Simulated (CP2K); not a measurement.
# Inner-shell spectrum of oxazole

Wanted: line positions and strengths at the O K and N K edges of oxazole.

Main program and level: CP2K 2026.2; linear-response TDDFT with core-valence separation, all-electron GAPW.

### Step 1. Set-up

Bond lengths: C1–C2 1.372 Å, C2–O3 1.363 Å, O3–C4 1.362 Å, C1–N5 1.372 Å, C4–N5 1.314 Å, C1–H6 1.081 Å, C2–H7 1.080 Å, C4–H8 1.081 Å. Angles: C1–C2–O3 107.9°, C1–C2–H7 135.4°, O3–C2–H7 116.7°, C2–C1–N5 109.9°, C2–C1–H6 128.3°, N5–C1–H6 121.8°, C2–O3–C4 103.7°, O3–C4–N5 115.1°, O3–C4–H8 116.6°, N5–C4–H8 128.3°, C1–N5–C4 103.4°.

### Step 2. Geometry

The start structure is a rough guess, built from the bonding pattern.

run.inp reads:

```
&GLOBAL
  PROJECT mol
  RUN_TYPE GEO_OPT
  PRINT_LEVEL LOW
&END GLOBAL
&MOTION
  &GEO_OPT
    OPTIMIZER BFGS
    MAX_ITER 60
    MAX_FORCE 6.0E-4
    MAX_DR 6.0E-3
    RMS_DR 3.0E-3
  &END GEO_OPT
&END MOTION
&FORCE_EVAL
  &DFT
    BASIS_SET_FILE_NAME BASIS_MOLOPT_UZH
    POTENTIAL_FILE_NAME POTENTIAL_UZH
    CHARGE 0
    &MGRID
      CUTOFF 320
      REL_CUTOFF 40
    &END MGRID
    &SCF
      EPS_SCF 1.0E-6
      MAX_SCF 60
    &END SCF
    &XC
      &XC_FUNCTIONAL PBE
      &END XC_FUNCTIONAL
    &END XC
  &END DFT
  &SUBSYS
    &CELL
      ABC 12 12 12
      PERIODIC XYZ
    &END CELL
    &TOPOLOGY
      &CENTER_COORDINATES
      &END CENTER_COORDINATES
    &END TOPOLOGY
    &COORD
      C    -0.832600   -0.545700    0.252900
      C    -0.672400    0.744500   -0.186600
      O     0.659500    0.961600   -0.374900
      C     1.231400   -0.226200   -0.033300
      N     0.389900   -1.160600    0.348600
      H    -1.750500   -1.059200    0.502700
      H    -1.333400    1.570700   -0.401200
      H     2.308000   -0.285100   -0.108200
    &END COORD
    &KIND C
      BASIS_SET TZV2P-MOLOPT-PBE-GTH-q4
      POTENTIAL GTH-PBE-q4
    &END KIND
    &KIND O
      BASIS_SET TZV2P-MOLOPT-PBE-GTH-q6
      POTENTIAL GTH-PBE-q6
    &END KIND
    &KIND N
      BASIS_SET TZV2P-MOLOPT-PBE-GTH-q5
      POTENTIAL GTH-PBE-q5
    &END KIND
    &KIND H
      BASIS_SET TZV2P-MOLOPT-PBE-GTH-q1
      POTENTIAL GTH-PBE-q1
    &END KIND
  &END SUBSYS
&END FORCE_EVAL
```

The run is started by

```sh
> OMP_NUM_THREADS=2 cp2k.psmp -i run.inp -o run.out
```

Numbers of over 12 decimals in the logs are rounded to 6 here.

What it wrote:

```text
 [... set-up and first SCF ...]
    17 DIIS/Diag.  0.45E-06    0.9     0.00000038       -44.7823283808 -1.79E-12
  *** SCF run converged in    17 steps ***
  Electronic density on regular grids:        -25.9999999866        0.0000000134
  Core density on regular grids:               25.9999999985       -0.0000000015
  Total charge density on r-space grids:        0.0000000118
  Total charge density g-space grids:           0.0000000118
  Overlap energy of the core charge distribution:               1.81974e-06
[...]
Total charge density on r-space grids:        0.0000000344
  Total charge density g-space grids:           0.0000000344
  Overlap energy of the core charge distribution:               1.87114e-06
  Self energy of the core charge distribution:               -110.603239
  Core Hamiltonian energy:                                     33.040458
  Hartree energy:                                              45.045932
  Exchange-correlation energy:                                -12.266740
  Total energy:                                               -44.783586
 ENERGY| Total FORCE_EVAL ( QS ) energy [hartree]            -44.783586
```

Run time: 2.3 min. Hardware: 2 threads of Arm Neoverse V2, shared host; peak memory 0.99 GiB; 3.8 min of CPU time.

The optimisation converged. Bond lengths (Å): C1–C2 1.361, C1–N5 1.396, C2–O3 1.381, O3–C4 1.374, C4–N5 1.301, C–H 1.082 to 1.084.

### Step 3. O K edge, PBEh(45%), aug-cc-pVDZ

One atom of each bonding pattern is excited: O3 (bonded to 2 C).

run.inp reads:

```
&GLOBAL
  PROJECT mol
  RUN_TYPE ENERGY
  PRINT_LEVEL LOW
&END GLOBAL
&FORCE_EVAL
  &DFT
    BASIS_SET_FILE_NAME EMSL_BASIS_SETS
    POTENTIAL_FILE_NAME POTENTIAL
    AUTO_BASIS RI_XAS MEDIUM
    CHARGE 0
    &MGRID
      CUTOFF 300
      REL_CUTOFF 50
      NGRIDS 5
    &END MGRID
    &QS
      METHOD GAPW
    &END QS
    &POISSON
      PERIODIC NONE
      PSOLVER WAVELET
    &END POISSON
    &SCF
      SCF_GUESS ATOMIC
      EPS_SCF 1.0E-07
      MAX_SCF 60
    &END SCF
    &XC
      &XC_FUNCTIONAL
        &HYB_GGA_XC_PBEH
          _BETA 0.45
        &END HYB_GGA_XC_PBEH
      &END XC_FUNCTIONAL
      &HF
        FRACTION 0.45
        &MEMORY
          MAX_MEMORY 3000
        &END MEMORY
      &END HF
    &END XC
    &XAS_TDP
      &DONOR_STATES
        DEFINE_EXCITED BY_INDEX
        ATOM_LIST 3
        STATE_TYPES 1s
        N_SEARCH 5
        LOCALIZE
      &END DONOR_STATES
      TAMM_DANCOFF T
      N_EXCITED 30
      GRID O 150 200
      &KERNEL
        RI_REGION 3
        &XC_FUNCTIONAL
          &HYB_GGA_XC_PBEH
            _BETA 0.45
          &END HYB_GGA_XC_PBEH
        &END XC_FUNCTIONAL
        &EXACT_EXCHANGE
          FRACTION 0.45
        &END EXACT_EXCHANGE
      &END KERNEL
    &END XAS_TDP
    &LOCALIZE
    &END LOCALIZE
  &END DFT
  &SUBSYS
    &CELL
      ABC 13 13 13
      PERIODIC NONE
    &END CELL
    &TOPOLOGY
      &CENTER_COORDINATES
      &END CENTER_COORDINATES
    &END TOPOLOGY
    &COORD
      C    -0.846753   -0.537654    0.243075
      C    -0.682787    0.744252   -0.183292
      O     0.668034    0.965429   -0.365948
      C     1.242127   -0.235826   -0.025961
      N     0.400520   -1.157495    0.340888
      H    -1.764090   -1.062099    0.486293
      H    -1.339662    1.577327   -0.396980
      H     2.322610   -0.293934   -0.098075
    &END COORD
    &KIND C
      BASIS_SET aug-cc-pVDZ
      POTENTIAL ALL
    &END KIND
    &KIND O
      BASIS_SET aug-cc-pVDZ
      POTENTIAL ALL
    &END KIND
    &KIND N
      BASIS_SET aug-cc-pVDZ
      POTENTIAL ALL
    &END KIND
    &KIND H
      BASIS_SET aug-cc-pVDZ
      POTENTIAL ALL
    &END KIND
  &END SUBSYS
&END FORCE_EVAL
```

What it wrote:

```text
[banner, memory and clock lines left out]
 [... set-up lines ...]
 [... banner ...]
 TOTAL NUMBERS AND MAXIMUM NUMBERS
  Total number of            - Atomic kinds:                                   4
                             - Atoms:                                          8
                             - Shell sets:                                    55
                             - Shells:                                        60
                             - Primitive Cartesian functions:                106
                             - Cartesian basis functions:                    152
                             - Spherical basis functions:                    142
  Maximum angular momentum of the orbital basis functions:                     2
 SCF PARAMETERS         Density guess:                                    ATOMIC
                        max_scf:                                              60
                        max_scf_history:                                       0
                        max_diis:                                              4
                        eps_scf:                                        1.00E-07
                        eps_scf_history:                                0.00E+00
                        eps_diis:                                       1.00E-01
                        eps_eigval:                                     1.00E-05
                        level_shift [a.u.]:                             0.000000
                        Mixing method:                           DIRECT_P_MIXING
                        No outer SCF
 Extrapolation method: initial_guess
 Number of electrons:                                                         36
 Number of occupied orbitals:                                                 18
 Number of molecular orbitals:                                                18
 Number of orbital functions:                                                142
 Number of independent orbital functions:                                    142
 SCF WAVEFUNCTION OPTIMIZATION
  Step     Update method      Time    Convergence         Total energy    Change
     1 P_Mix/Diag. 0.40E+00    8.6     0.36580124      -247.3084952946 -2.47E+02
     2 P_Mix/Diag. 0.40E+00    2.6     0.21367751      -246.5449120244  7.64E-01
     3 P_Mix/Diag. 0.40E+00    2.5     0.13624623      -246.1962485342  3.49E-01
     4 P_Mix/Diag. 0.40E+00    2.5     0.09044888      -246.0280616016  1.68E-01
     5 DIIS/Diag.  0.82E-02    2.4     0.07955709      -245.9423827397  8.57E-02
     6 DIIS/Diag.  0.57E-02    2.4     0.01073703      -245.8363853905  1.06E-01
     7 DIIS/Diag.  0.14E-01    2.3     0.01742968      -245.8360421380  3.43E-04
     8 DIIS/Diag.  0.11E-02    2.2     0.00253222      -245.8364616823 -4.20E-04
     9 DIIS/Diag.  0.44E-03    2.2     0.00062971      -245.8364648361 -3.15E-06
    10 DIIS/Diag.  0.94E-04    2.2     0.00003613      -245.8364650792 -2.43E-07
    11 DIIS/Diag.  0.49E-04    2.2     0.00003093      -245.8364650891 -9.96E-09
    12 DIIS/Diag.  0.25E-04    2.2     0.00000992      -245.8364650907 -1.52E-09
    13 DIIS/Diag.  0.66E-05    2.2     0.00000567      -245.8364650911 -4.12E-10
    14 DIIS/Diag.  0.39E-05    2.3     0.00000180      -245.8364650911 -5.80E-11
    15 DIIS/Diag.  0.22E-05    2.2     0.00000095      -245.8364650911 -7.11E-12
    16 DIIS/Diag.  0.78E-06    2.2     0.00000028      -245.8364650911 -3.30E-12
    17 DIIS/Diag.  0.43E-06    2.2     0.00000021      -245.8364650911 -3.98E-13
    18 DIIS/Diag.  0.14E-06    2.2     0.00000006      -245.8364650911 -8.53E-14
  *** SCF run converged in    18 steps ***
  Electronic density on regular grids:        -26.6985726927        9.3014273073
  Core density on regular grids:               36.0000000000       -0.0000000000
  Hard and soft densities (Lebedev):         -173.4368312734     -164.1354035999
  Total Rho_soft + Rho1_hard - Rho1_soft      -36.0000003663
  Total charge density (r-space):              -0.0000003663
  Total Rho_soft + Rho0_soft (g-space):        -0.0000004228
  Overlap energy of the core charge distribution:               6.82628e-06
  Self energy of the core charge distribution:               -212.279359
  Core Hamiltonian energy:                                    -34.604924
  Hartree energy:                                              75.095773
  Exchange-correlation energy:                                 -7.507560
  Hartree-Fock Exchange energy:                               -14.118464
  GAPW| Exc from hard and soft atomic rho1:                   -10.934792
  GAPW| local Eh = 1 center integrals:                        -41.487145
  Total energy:                                              -245.836465
  !===========================================================================!
  !                              XAS TDP                                      !
  !    Starting TDDFPT driven X-rays absorption spectroscopy calculations     !
  !===========================================================================!
  # Create and initialize the XAS_TDP environment
 LOCALIZE| The spread relative to a set of orbitals is computed
 LOCALIZE| Orbitals to be localized: Those with index between          1 and        5
 LOCALIZE| Spread defined by the Berry phase operator
 LOCALIZE| Optimal unitary transformation generated by Jacobi algorithm
  XAS_TDP| Reference calculation: Restricted Closed-Shell Kohn-Sham
  XAS_TDP| Tamm-Dancoff Approximation (TDA): On
  XAS_TDP| Transition Dipole Representation: VELOCITY
  XAS_TDP| EPS_PGF_XAS: 1.0E-05 (= EPS_PGF_ORB)
  XAS_TDP| EPS_FILTER: 1.0E-10
  XAS_TDP| Radial Grid(s) Info: Kind,  na,  nr
                                   O, 150, 200
  XAS_TDP| RI Region's Radius:  3.00 Ang
  XAS_TDP| XC Kernel Functional(s) used for the kernel:
 [... set-up lines ...]
  XAS_TDP| Exact Exchange Kernel: Yes
  EXACT_EXCHANGE| Scale: 0.450
  EXACT_EXCHANGE| Potential : Coulomb
  EXACT_EXCHANGE| EPS_SCREENING: 1.0E-08
  XAS_TDP| Overlap matrix occupation:  1.00
  # Localizing core orbitals for better identification
    Spread Functional     sum_in -w_i ln(|z_in|^2)    sum_in w_i(1-|z_in|^2)
                          sum_in w_i(1-|z_in|^2)/n
    Initial Spread (Berry) :                 0.4226657687        0.4222566025
                                             0.0844513205
    Localization by iterative Jacobi rotation
    Localization  for spin   1 converged in      2 iterations
    Spread Functional     sum_in -w_i ln(|z_in|^2)    sum_in w_i(1-|z_in|^2)
                          sum_in w_i(1-|z_in|^2)/n
    Total Spread (Berry) :                   0.4196370581        0.4192345044
                                             0.0838469009
  # Diagonalize localized MOs wrt the KS matrix in the subspace of each excited
    atom for better donor state identification.
  # Assign the relevant subset of the    5  lowest energy MOs to excited atoms
                    Associated    Associated        Distance to   MO spread (Ang^2)
  Spin  MO index    atom index     atom kind    MO center (Ang)   -w_i ln(|z_ij|^2)
     1         1             3             O          1.185E-04           1.498E-02
  # Integrating the xc kernel on the atomic grids ...
      Excited atom, natoms in RI_REGION:
                 3                    7
  # Computing the RI 3-center Coulomb integrals ...
  # Computing the RI 3-center Exchange integrals for batch    1(/   1) of 1 atoms of kind: O
  # Start of calculations for donor state of type 1s for atom   3 of kind O
    The following localized MO(s) have been associated with the donor state(s)
    based on the overlap with the components of a minimal STO basis:
                                             Spin   MO index     overlap(sum)
                                                1          1          0.99614
    The next best overlap for spin 1 is 0.00000 for MO with index    1
    Mulliken population analysis retricted to the associated MO(s) yields:
                                                  Spin  MO index     charge
                                                     1         1      0.996
    Calculations done:
    First singlet XAS excitation energy (eV):                530.670618
  !===========================================================================!
  !     End of TDDFPT driven X-rays absorption spectroscopy calculations      !
  !===========================================================================!
 ENERGY| Total FORCE_EVAL ( QS ) energy [hartree]           -245.836465
```

Wall time 53 s (2 threads); peak memory 1.5 GiB; 86 s of CPU time.

142 basis functions. The leading line of an atom is its first one with 35 % of the strongest within 2.5 eV of its lowest line over the strength cut. The first lines with a strength over 0.0015, states within 0.01 eV together:

```csv
atom,energy (eV),states,"strength, one atom"
O3 (bonded to 2 C),530.67,1,0.0294
,534.25,2,0.0158
,534.50,1,0.0067
,534.88,1,0.0331
,534.90,1,0.0024
,536.21,1,0.0062
,536.53,1,0.0134
```

On this uncorrected scale the thresholds (GW2X ionisation energy less its shift, from the run below) lie at O3 535.5 eV; lines above them are discretised continuum.

Broadened with Gaussians of full width 0.5 eV, alike atoms added (oscillator strength per eV; rows of zeros left out):

```csv
E (eV),sum
530.25,0.008
530.50,0.040
530.75,0.051
531.00,0.017
531.25,0.001
533.50,0.001
533.75,0.004
534.00,0.016
534.25,0.037
534.50,0.042
534.75,0.063
535.00,0.057
535.25,0.015
535.50,0.002
535.75,0.002
536.00,0.008
536.25,0.022
536.50,0.030
536.75,0.017
537.00,0.006
537.25,0.003
537.50,0.002
537.75,0.001
538.00,0.002
538.25,0.003
538.50,0.007
538.75,0.013
539.00,0.007
539.25,0.003
539.50,0.007
539.75,0.012
540.00,0.008
540.25,0.008
540.50,0.010
540.75,0.006
541.00,0.005
541.25,0.009
541.50,0.012
541.75,0.005
```

### Step 4. GW2X correction, O K edge

Changed: GW2X switched on. The orbitals of the earlier run with this functional and basis are copied in, so most of the SCF is skipped.

Edit run.inp of step 3 so:

```diff
@@ -24,3 +24,3 @@
     &SCF
-      SCF_GUESS ATOMIC
+      SCF_GUESS RESTART
       EPS_SCF 1.0E-07
@@ -63,2 +63,4 @@
       &END KERNEL
+      &GW2X
+      &END GW2X
     &END XAS_TDP
```

What it wrote:

```text
 [... SCF ...]
 Total energy:                                              -245.836465
 [...]
  # Start of calculations for donor state of type 1s for atom   3 of kind O
    The following localized MO(s) have been associated with the donor state(s)
    based on the overlap with the components of a minimal STO basis:
                                             Spin   MO index     overlap(sum)
                                                1          1          0.99614
    The next best overlap for spin 1 is 0.00000 for MO with index    1
    Mulliken population analysis retricted to the associated MO(s) yields:
                                                  Spin  MO index     charge
                                                     1         1      0.996
    - GW2X correction for donor MO with spin  1 and MO index    1:
                             iteration                convergence (eV)
                                     1                       16.957347
                                     2                        4.861231
                                     3                        0.135715
                                     4                        0.000086
      Final GW2X shift for this donor MO (eV):   4.559066
    Calculations done:
    First singlet XAS excitation energy (eV):                535.229683
    Ionization potentials for XPS (GW2X):                    540.050242
  !===========================================================================!
  !     End of TDDFPT driven X-rays absorption spectroscopy calculations      !
  !===========================================================================!
 ENERGY| Total FORCE_EVAL ( QS ) energy [hartree]           -244.650013
```

Elapsed: 15 s, on 2 threads; peak memory 1.5 GiB; 24 s of CPU time.

The closing ENERGY line (-244.650 Ha) differs from the SCF total energy (-245.836 Ha); it is printed after the GW2X step and isn't used here.

Against PBEh(45%) in aug-cc-pVDZ, the leading line moves by +4.56 eV, to 535.23 eV.

```csv
atom,GW2X shift (eV),core ionisation energy (eV),leading line (eV),term value (eV)
O3,4.56,540.05,535.23,4.82
```

### Step 5. N K edge, PBEh(45%), aug-cc-pVDZ

One atom of each bonding pattern is excited: N5 (bonded to 2 C).

Edit run.inp of step 4 so:

```diff
@@ -44,3 +44,3 @@
         DEFINE_EXCITED BY_INDEX
-        ATOM_LIST 3
+        ATOM_LIST 5
         STATE_TYPES 1s
@@ -51,3 +51,3 @@
       N_EXCITED 30
-      GRID O 150 200
+      GRID N 150 200
       &KERNEL
@@ -63,4 +63,2 @@
       &END KERNEL
-      &GW2X
-      &END GW2X
     &END XAS_TDP
```

What it wrote:

```text
 [... SCF ...]
 Total energy:                                              -245.836465
 [...]
  # Start of calculations for donor state of type 1s for atom   5 of kind N
    The following localized MO(s) have been associated with the donor state(s)
    based on the overlap with the components of a minimal STO basis:
                                             Spin   MO index     overlap(sum)
                                                1          2          0.99307
    The next best overlap for spin 1 is 0.00000 for MO with index    1
    Mulliken population analysis retricted to the associated MO(s) yields:
                                                  Spin  MO index     charge
                                                     1         2      0.993
    Calculations done:
    First singlet XAS excitation energy (eV):                395.607639
  !===========================================================================!
  !     End of TDDFPT driven X-rays absorption spectroscopy calculations      !
  !===========================================================================!
 ENERGY| Total FORCE_EVAL ( QS ) energy [hartree]           -245.836465
```

Elapsed: 14 s, on 2 threads; peak memory 1.5 GiB; 22 s of CPU time.

142 basis functions. The leading line of an atom is its first one with 35 % of the strongest within 2.5 eV of its lowest line over the strength cut. The first lines with a strength over 0.0015, states within 0.01 eV together:

```csv
atom,energy (eV),states,"strength, one atom"
N5 (bonded to 2 C),395.61,1,0.0503
,398.59,1,0.0051
,400.19,1,0.0027
,400.32,1,0.0036
,401.10,1,0.0085
,402.00,1,0.0148
,402.31,1,0.0044
```

On this uncorrected scale the thresholds (GW2X ionisation energy less its shift, from the run below) lie at N5 400.8 eV; lines above them are discretised continuum.

Broadened with Gaussians of full width 0.5 eV, alike atoms added (oscillator strength per eV; rows of zeros left out):

```csv
E (eV),sum
395.00,0.002
395.25,0.023
395.50,0.083
395.75,0.075
396.00,0.017
396.25,0.001
398.25,0.003
398.50,0.009
398.75,0.007
399.00,0.002
399.50,0.001
399.75,0.002
400.00,0.007
400.25,0.012
400.50,0.008
400.75,0.006
401.00,0.015
401.25,0.012
401.50,0.004
401.75,0.014
402.00,0.032
402.25,0.027
402.50,0.017
402.75,0.008
403.00,0.003
403.25,0.009
403.50,0.022
403.75,0.023
404.00,0.013
404.25,0.006
404.50,0.002
404.75,0.001
405.00,0.003
405.25,0.005
405.50,0.005
405.75,0.015
406.00,0.025
406.25,0.019
406.50,0.017
406.75,0.014
407.00,0.008
```

(Part 1 of 2 ends here.)

[Banner, clock and machine lines of the logs are left out without a mark of their own.]

[Logs are printed without paths, hosts, clocks, repeated set-up lines and the standing remarks that a program may print on its own settings, such as how far it seeks lower states.]

[Hosts, paths, dates, database ids (printed as entryN), source tags and the programs' standing remarks are cut or masked in the printed files.]
